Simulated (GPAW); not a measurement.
# TiSe (P6_3/mmc): the Ti L₃ absorption edge

Aim: the near-edge shape at the Ti L₃ edge of TiSe (P6_3/mmc), and what the core hole does to it.

Calculated with GPAW 26.7.0; X-ray absorption from dipole matrix elements to empty bands, plane-wave PAW LDA.

This is a report of a sequence of runs, with most program output left out.

## Step 1: Set-up

Symmetry: P6_3/mmc, No. 194, hexagonal system. The conventional cell has a = 3.559 Å, b = 3.559 Å, c = 6.220 Å, α = 90.00°, β = 90.00°, γ = 120.00°. Se has 6 Ti at 2.58 Å nearest. Ti has 6 Se at 2.58 Å nearest. Farther neighbours and most contacts between anions are not listed.

Coordinates:

```
Se Ti
1.0
     3.55900    0.00000    0.00000
    -1.77950    3.08218    0.00000
     0.00000    0.00000    6.22000
Se Ti
2 2
Direct
  0.66667 0.33333 0.75000
  0.33333 0.66667 0.25000
  0.00000 0.00000 0.50000
  0.00000 0.00000 0.00000
```

## Step 2: Ground state of the crystal

A plain self-consistent run shows whether there is a gap, which decides the set-up of the core-hole run.

scf.py reads:

```python
import numpy as np
from ase import Atoms
from ase.parallel import parprint, paropen
from gpaw import GPAW, PW, FermiDirac, Mixer, MixerDif, setup_paths
from gpaw.test import gen
setup_paths.insert(0, '.')
gen('Ti', name='nch2p', xcname='LDA', corehole=(2, 1, 0), write_xml=True)
from gpaw.mpi import world
world.barrier()

atoms = Atoms('Se2Ti2',
    cell=[[3.559, 0, 0],
     [-1.7795, 3.08218441, 0],
     [0, 0, 6.22]],
    scaled_positions=[[0.66666667, 0.33333333, 0.75],
     [0.33333333, 0.66666667, 0.25],
     [0, 0, 0.5],
     [0, 0, 0]],
    pbc=True)
atoms.calc = calc = GPAW(legacy_gpaw=True, mode=PW(430, force_complex_dtype=True), xc='LDA', setups={2: 'nch2p'},
    kpts={'size': (8, 8, 4), 'gamma': True}, occupations=FermiDirac(0.05),
    charge=0, mixer=Mixer(0.1, 5, 50), maxiter=150,
    convergence={'density': 0.0001, 'eigenstates': 1e-6}, txt='scf.txt')
energy = atoms.get_potential_energy() + calc.get_reference_energy()
ef = calc.get_fermi_level()
out = dict(energy=energy, fermi=ef, forces=atoms.get_forces().tolist())
parprint(f'all-electron energy {energy:.4f} eV, Fermi level {ef:.4f} eV')
ev = np.array([[calc.get_eigenvalues(k, s) for k in range(len(calc.get_ibz_k_points()))] for s in range(calc.get_number_of_spins())])
out['homo'], out['lumo'], out['counts'] = ev[ev < ef].max(), ev[ev > ef].min(), sorted(set((ev < ef).sum((0, 2)).tolist()))
out['filled'] = (ev[:, 0] < ef).sum(1).tolist()
import json
with paropen('out.json', 'w') as f:
    json.dump(out, f)
```

Command:

```bash
> OMP_NUM_THREADS=1 mpirun -n 4 gpaw python scf.py
```

It took 11 s on 4 MPI ranks of Intel Xeon Platinum 8488C (Sapphire Rapids), shared host; peak memory 0.19 GiB.

The mesh shows no gap, so the system is treated as a metal and the core electron is put at the Fermi level (neutral cell).

## Step 3: Spectrum without a core hole, Ti atom 3

This cheap baseline ignores the attraction of the hole: it shows the absorber's empty states as they are in the ground state. The data set with a hole of occupation 0 only carries the core orbital.

The absorber has 6 Se at 2.58 Å (octahedral, site symmetry -3m).

xas.py reads:

```python
import numpy as np
from ase import Atoms
from ase.parallel import parprint, paropen
from gpaw import GPAW, PW, FermiDirac, Mixer, MixerDif, setup_paths
from gpaw.test import gen
setup_paths.insert(0, '.')
gen('Ti', name='nch2p', xcname='LDA', corehole=(2, 1, 0), write_xml=True)
from gpaw.mpi import world
world.barrier()

atoms = Atoms('Se2Ti2',
    cell=[[3.559, 0, 0],
     [-1.7795, 3.08218441, 0],
     [0, 0, 6.22]],
    scaled_positions=[[0.66666667, 0.33333333, 0.75],
     [0.33333333, 0.66666667, 0.25],
     [0, 0, 0.5],
     [0, 0, 0]],
    pbc=True)
atoms.calc = calc = GPAW(legacy_gpaw=True, mode=PW(430, force_complex_dtype=True), xc='LDA', setups={2: 'nch2p'},
    kpts={'size': (11, 11, 6), 'gamma': True}, occupations=FermiDirac(0.1),
    charge=0, mixer=Mixer(0.1, 5, 50), maxiter=150,
    convergence={'density': 0.0001, 'eigenstates': 1e-6}, txt='scf.txt')
energy = atoms.get_potential_energy() + calc.get_reference_energy()
ef = calc.get_fermi_level()
out = dict(energy=energy, fermi=ef, forces=atoms.get_forces().tolist())
parprint(f'all-electron energy {energy:.4f} eV, Fermi level {ef:.4f} eV')
ev = np.array([[calc.get_eigenvalues(k, s) for k in range(len(calc.get_ibz_k_points()))] for s in range(calc.get_number_of_spins())])
out['homo'], out['lumo'], out['counts'] = ev[ev < ef].max(), ev[ev > ef].min(), sorted(set((ev < ef).sum((0, 2)).tolist()))
out['filled'] = (ev[:, 0] < ef).sum(1).tolist()

from ase.units import Ha
from gpaw.xas import dipole_matrix_elements
nb = int(calc.get_number_of_electrons() / 2) + 54
top, nb = nb, nb + 8 + nb // 12
nscf = calc.fixed_density(kpts={'size': (9, 9, 5), 'gamma': True}, nbands=nb,
    convergence={'bands': top, 'eigenstates': 5e-3}, maxiter=60, txt='nscf.txt')
cell = atoms.cell.array
ops = [cell.T @ U.T @ np.linalg.inv(cell.T) for U in nscf.wfs.kd.symmetry.op_scc]
E = np.arange(-25, 34, 0.1)
fwhm = np.interp(E, [4, 25], [0.9, 3.5])
Y, X, zero, highest = 0, 0, 1e9, 1e9
for spin in range(nscf.get_number_of_spins()):
    wfs = nscf.wfs
    mine = wfs.bd.get_slice()  # this rank's bands
    A = dipole_matrix_elements(wfs.setups[2])
    eps = np.zeros((wfs.kd.nibzkpts, nb))
    d = np.zeros((3, A.shape[1], wfs.kd.nibzkpts, nb), complex)
    for kpt in wfs.kpt_u:
        if kpt.s == spin and 2 in kpt.P_ani:
            eps[kpt.k, mine] = kpt.eps_n * Ha
            d[:, :, kpt.k, mine] = (kpt.weight * wfs.nspins / 2) ** 0.5 * np.inner(A, kpt.P_ani[2])
    world.sum(eps)
    world.sum(d)
    T = np.einsum('amkn,bmkn->abkn', d, d.conj()).real
    T = sum(np.einsum('ai,ijkn,bj->abkn', R, T, R) for R in ops) / len(ops)
    empty = eps > ef
    zero, highest = min(zero, eps[empty].min()), min(highest, eps[:, top - 1].min())
    lines = [(eps, T, empty)] if spin == 0 else lines + [(eps, T, empty)]
for eps, T, empty in lines:
    f = np.einsum('aakn->akn', T).reshape(3, -1)
    x = eps.ravel() - zero
    w = np.interp(x, E, fwhm) / 2.35482
    g = np.exp(-0.5 * ((E[:, None] - x) / w) ** 2) / (w * (2 * np.pi) ** 0.5)
    Y = Y + (f * empty.ravel()) @ g.T
    X = X + (f * ~empty.ravel()) @ g.T
out.update(E=E.round(2).tolist(), xas=Y.tolist(), xes=X.tolist(), zero=zero, valid=highest - zero, nk=len(eps), nb=nb)
for i in range(0, len(E), 10):
    parprint(f'{E[i]:7.2f}', *(f'{v:10.3e}' for v in Y[:, i]))
import json
with paropen('out.json', 'w') as f:
    json.dump(out, f)
```

Command:

```bash
> OMP_NUM_THREADS=1 mpirun -n 4 gpaw python xas.py
```

Wall time 35 s (4 MPI ranks); peak memory 0.33 GiB; 2.3 min of CPU time.

The Ti L₃ spectrum, Ti atom 3, no core hole (energy from the lowest empty level; intensity scaled to a mean of 1 over the first 20 eV; polarised curves are means over the symmetry-equivalent atoms):

| E (eV) | isotropic | ε ⊥ c | ε ∥ c |
| --- | --- | --- | --- |
| -2.0 | 0.00 | 0.00 | 0.00 |
| -1.5 | 0.00 | 0.00 | 0.00 |
| -1.0 | 0.01 | 0.02 | 0.01 |
| -0.5 | 0.30 | 0.33 | 0.23 |
| 0.0 | 1.52 | 1.68 | 1.20 |
| 0.5 | 3.16 | 3.48 | 2.54 |
| 1.0 | 4.77 | 5.14 | 4.04 |
| 1.5 | 4.95 | 4.93 | 5.00 |
| 2.0 | 3.82 | 3.43 | 4.59 |
| 2.5 | 3.02 | 2.71 | 3.63 |
| 3.0 | 2.71 | 2.60 | 2.92 |
| 3.5 | 1.68 | 1.67 | 1.70 |
| 4.0 | 0.61 | 0.60 | 0.63 |
| 4.5 | 0.32 | 0.32 | 0.32 |
| 5.0 | 0.38 | 0.39 | 0.36 |
| 5.5 | 0.44 | 0.46 | 0.39 |
| 6.0 | 0.44 | 0.47 | 0.38 |
| 6.5 | 0.46 | 0.49 | 0.40 |
| 7.0 | 0.63 | 0.67 | 0.56 |
| 7.5 | 0.87 | 0.91 | 0.80 |
| 8.0 | 0.90 | 0.92 | 0.87 |
| 8.5 | 0.72 | 0.72 | 0.72 |
| 9.0 | 0.54 | 0.54 | 0.55 |
| 9.5 | 0.45 | 0.43 | 0.48 |
| 10.0 | 0.40 | 0.37 | 0.45 |
| 10.5 | 0.35 | 0.32 | 0.41 |
| 11.0 | 0.32 | 0.30 | 0.35 |
| 11.5 | 0.30 | 0.29 | 0.32 |
| 12.0 | 0.32 | 0.32 | 0.32 |
| 12.5 | 0.36 | 0.36 | 0.36 |
| 13.0 | 0.40 | 0.40 | 0.40 |
| 13.5 | 0.43 | 0.43 | 0.44 |
| 14.0 | 0.45 | 0.44 | 0.46 |
| 14.5 | 0.46 | 0.46 | 0.47 |
| 15.0 | 0.47 | 0.47 | 0.47 |
| 15.5 | 0.46 | 0.47 | 0.45 |
| 16.0 | 0.45 | 0.46 | 0.41 |
| 16.5 | 0.43 | 0.45 | 0.39 |
| 17.0 | 0.43 | 0.45 | 0.39 |
| 17.5 | 0.43 | 0.44 | 0.40 |
| 18.0 | 0.43 | 0.43 | 0.41 |
| 18.5 | 0.41 | 0.41 | 0.41 |
| 19.0 | 0.39 | 0.39 | 0.40 |
| 19.5 | 0.37 | 0.36 | 0.38 |
| 20.0 | 0.35 | 0.34 | 0.37 |
| 20.5 | 0.35 | 0.34 | 0.37 |
| 21.0 | 0.35 | 0.34 | 0.37 |
| 21.5 | 0.36 | 0.35 | 0.38 |
| 22.0 | 0.37 | 0.36 | 0.38 |
| 22.5 | 0.38 | 0.37 | 0.39 |
| 23.0 | 0.38 | 0.38 | 0.40 |
| 23.5 | 0.39 | 0.39 | 0.40 |
| 24.0 | 0.40 | 0.39 | 0.40 |
| 24.5 | 0.40 | 0.40 | 0.40 |
| 25.0 | 0.40 | 0.40 | 0.39 |
| 25.5 | 0.40 | 0.40 | 0.39 |
| 26.0 | 0.39 | 0.40 | 0.38 |
| 26.5 | 0.39 | 0.40 | 0.37 |
| 27.0 | 0.38 | 0.40 | 0.36 |
| 27.5 | 0.38 | 0.39 | 0.36 |
| 28.0 | 0.38 | 0.39 | 0.36 |
| 28.5 | 0.38 | 0.40 | 0.36 |
| 29.0 | 0.39 | 0.40 | 0.37 |
| 29.5 | 0.39 | 0.40 | 0.37 |
| 30.0 | 0.38 | 0.39 | 0.37 |
| 30.5 | 0.38 | 0.39 | 0.37 |
| 31.0 | 0.38 | 0.38 | 0.36 |
| 31.5 | 0.37 | 0.38 | 0.36 |
| 32.0 | 0.37 | 0.38 | 0.36 |

Main maxima below 30 eV (height): 1.3 eV (5.16), 7.8 eV (0.92) and 15.0 eV (0.47). At an L edge the dipole rule selects empty d (and weakly s) states on the absorber, and the strong line at the onset measures the empty part of its d band. 2p–3d multiplets, which reshape such L edges, aren't in a one-electron spectrum.

The same matrix elements for filled bands give the Ti L₃ emission of Ti atom 3 (ground-state approximation; energy from the lowest empty level, largest value 1):

| E (eV) | emission |
| --- | --- |
| -24.00 | 0.00 |
| -23.25 | 0.00 |
| -22.50 | 0.00 |
| -21.75 | 0.00 |
| -21.00 | 0.00 |
| -20.25 | 0.00 |
| -19.50 | 0.00 |
| -18.75 | 0.00 |
| -18.00 | 0.00 |
| -17.25 | 0.00 |
| -16.50 | 0.00 |
| -15.75 | 0.00 |
| -15.00 | 0.01 |
| -14.25 | 0.01 |
| -13.50 | 0.00 |
| -12.75 | 0.00 |
| -12.00 | 0.00 |
| -11.25 | 0.00 |
| -10.50 | 0.00 |
| -9.75 | 0.00 |
| -9.00 | 0.00 |
| -8.25 | 0.00 |
| -7.50 | 0.01 |
| -6.75 | 0.06 |
| -6.00 | 0.07 |
| -5.25 | 0.13 |
| -4.50 | 0.34 |
| -3.75 | 0.22 |
| -3.00 | 0.07 |
| -2.25 | 0.07 |
| -1.50 | 0.36 |
| -0.75 | 0.85 |
| 0.00 | 0.69 |
| 0.75 | 0.04 |
| 1.50 | 0.00 |
| 2.25 | 0.00 |
| 3.00 | 0.00 |

Emission maxima: -4.4 eV (0.35) and -0.4 eV (1.00).

## Step 4: Reference energy of the supercell

The photon energy needs a difference of total energies, so the cell and mesh of the coming hole run are first run without a hole.

Edit scf.py of step 2 so:

```diff
@@ -10,13 +10,21 @@
 
-atoms = Atoms('Se2Ti2',
-    cell=[[3.559, 0, 0],
-     [-1.7795, 3.08218441, 0],
-     [0, 0, 6.22]],
-    scaled_positions=[[0.66666667, 0.33333333, 0.75],
-     [0.33333333, 0.66666667, 0.25],
+atoms = Atoms('Se6Ti6',
+    cell=[[5.3385, 3.08218441, 0],
+     [5.3385, -3.08218441, 0],
+     [0, 0, -6.22]],
+    scaled_positions=[[0.33333333, 0, 0.25],
+     [0.66666667, 0.33333333, 0.25],
+     [0, 0.66666667, 0.25],
+     [0.33333333, 0.66666667, 0.75],
+     [0.66666667, 0, 0.75],
+     [0, 0.33333333, 0.75],
      [0, 0, 0.5],
-     [0, 0, 0]],
+     [0.33333333, 0.33333333, 0.5],
+     [0.66666667, 0.66666667, 0.5],
+     [0, 0, 0],
+     [0.33333333, 0.33333333, 0],
+     [0.66666667, 0.66666667, 0]],
     pbc=True)
-atoms.calc = calc = GPAW(legacy_gpaw=True, mode=PW(430, force_complex_dtype=True), xc='LDA', setups={2: 'nch2p'},
-    kpts={'size': (8, 8, 4), 'gamma': True}, occupations=FermiDirac(0.05),
+atoms.calc = calc = GPAW(legacy_gpaw=True, mode=PW(430, force_complex_dtype=True), xc='LDA', setups={6: 'nch2p'},
+    kpts={'size': (4, 4, 4), 'gamma': True}, occupations=FermiDirac(0.1),
     charge=0, mixer=Mixer(0.1, 5, 50), maxiter=150,
```

Command:

```bash
> OMP_NUM_THREADS=1 mpirun -n 4 gpaw python scf.py
```

Elapsed: 41 s, on 4 MPI ranks; peak memory 0.29 GiB; 2.7 min of CPU time.

Reference energy: -535230.380 eV with the cores included.

## Step 5: Spectrum with XCH, Ti atom 3

The holes are 6.2 Å apart. In GPAW the data set carries the hole's charge, so charge=0 means a charged cell and charge=-1 a neutral one. The excited electron is kept in the cell, where it fills the lowest empty states and screens the hole. After the field has converged, empty bands are computed with the density fixed and the dipole matrix elements are summed.

Edit xas.py of step 3 so:

```diff
@@ -6,3 +6,3 @@
 setup_paths.insert(0, '.')
-gen('Ti', name='nch2p', xcname='LDA', corehole=(2, 1, 0), write_xml=True)
+gen('Ti', name='fch2p', xcname='LDA', corehole=(2, 1, 1), write_xml=True)
 from gpaw.mpi import world
@@ -10,14 +10,22 @@
 
-atoms = Atoms('Se2Ti2',
-    cell=[[3.559, 0, 0],
-     [-1.7795, 3.08218441, 0],
-     [0, 0, 6.22]],
-    scaled_positions=[[0.66666667, 0.33333333, 0.75],
-     [0.33333333, 0.66666667, 0.25],
+atoms = Atoms('Se6Ti6',
+    cell=[[5.3385, 3.08218441, 0],
+     [5.3385, -3.08218441, 0],
+     [0, 0, -6.22]],
+    scaled_positions=[[0.33333333, 0, 0.25],
+     [0.66666667, 0.33333333, 0.25],
+     [0, 0.66666667, 0.25],
+     [0.33333333, 0.66666667, 0.75],
+     [0.66666667, 0, 0.75],
+     [0, 0.33333333, 0.75],
      [0, 0, 0.5],
-     [0, 0, 0]],
+     [0.33333333, 0.33333333, 0.5],
+     [0.66666667, 0.66666667, 0.5],
+     [0, 0, 0],
+     [0.33333333, 0.33333333, 0],
+     [0.66666667, 0.66666667, 0]],
     pbc=True)
-atoms.calc = calc = GPAW(legacy_gpaw=True, mode=PW(430, force_complex_dtype=True), xc='LDA', setups={2: 'nch2p'},
-    kpts={'size': (11, 11, 6), 'gamma': True}, occupations=FermiDirac(0.1),
-    charge=0, mixer=Mixer(0.1, 5, 50), maxiter=150,
+atoms.calc = calc = GPAW(legacy_gpaw=True, mode=PW(430, force_complex_dtype=True), xc='LDA', setups={6: 'fch2p'},
+    kpts={'size': (4, 4, 4), 'gamma': True}, occupations=FermiDirac(0.1),
+    charge=-1, mixer=Mixer(0.1, 5, 50), maxiter=150,
     convergence={'density': 0.0001, 'eigenstates': 1e-6}, txt='scf.txt')
@@ -33,5 +41,5 @@
 from gpaw.xas import dipole_matrix_elements
-nb = int(calc.get_number_of_electrons() / 2) + 54
+nb = int(calc.get_number_of_electrons() / 2) + 155
 top, nb = nb, nb + 8 + nb // 12
-nscf = calc.fixed_density(kpts={'size': (9, 9, 5), 'gamma': True}, nbands=nb,
+nscf = calc.fixed_density(kpts={'size': (5, 5, 5), 'gamma': True}, nbands=nb,
     convergence={'bands': top, 'eigenstates': 5e-3}, maxiter=60, txt='nscf.txt')
@@ -39,3 +47,3 @@
 ops = [cell.T @ U.T @ np.linalg.inv(cell.T) for U in nscf.wfs.kd.symmetry.op_scc]
-E = np.arange(-25, 34, 0.1)
+E = np.arange(-6, 34, 0.1)
 fwhm = np.interp(E, [4, 25], [0.9, 3.5])
@@ -45,3 +53,3 @@
     mine = wfs.bd.get_slice()  # this rank's bands
-    A = dipole_matrix_elements(wfs.setups[2])
+    A = dipole_matrix_elements(wfs.setups[6])
     eps = np.zeros((wfs.kd.nibzkpts, nb))
@@ -49,5 +57,5 @@
     for kpt in wfs.kpt_u:
-        if kpt.s == spin and 2 in kpt.P_ani:
+        if kpt.s == spin and 6 in kpt.P_ani:
             eps[kpt.k, mine] = kpt.eps_n * Ha
-            d[:, :, kpt.k, mine] = (kpt.weight * wfs.nspins / 2) ** 0.5 * np.inner(A, kpt.P_ani[2])
+            d[:, :, kpt.k, mine] = (kpt.weight * wfs.nspins / 2) ** 0.5 * np.inner(A, kpt.P_ani[6])
     world.sum(eps)
```

Command:

```bash
> OMP_NUM_THREADS=1 mpirun -n 4 gpaw python xas.py
```

Run time: 2.7 min. Hardware: 4 MPI ranks; peak memory 0.58 GiB.

(Part 1 of 2 ends here.)

[Logs are printed without paths, hosts, clocks, repeated set-up lines and the standing remarks that a program may print on its own settings, such as how far it seeks lower states.]

[Hosts, paths, dates, database ids (printed as entryN), source tags and the programs' standing remarks are cut or masked in the printed files.]

[Lists of maxima count a maximum above −3 eV only where it reaches 4 % of the highest in the window and stands out from its surroundings by 2 % of it (1.5 % where it reaches 55 %); shoulders and weaker maxima are passed over, and of the rest the first, up to two pre-edge ones and the few strongest are named.]
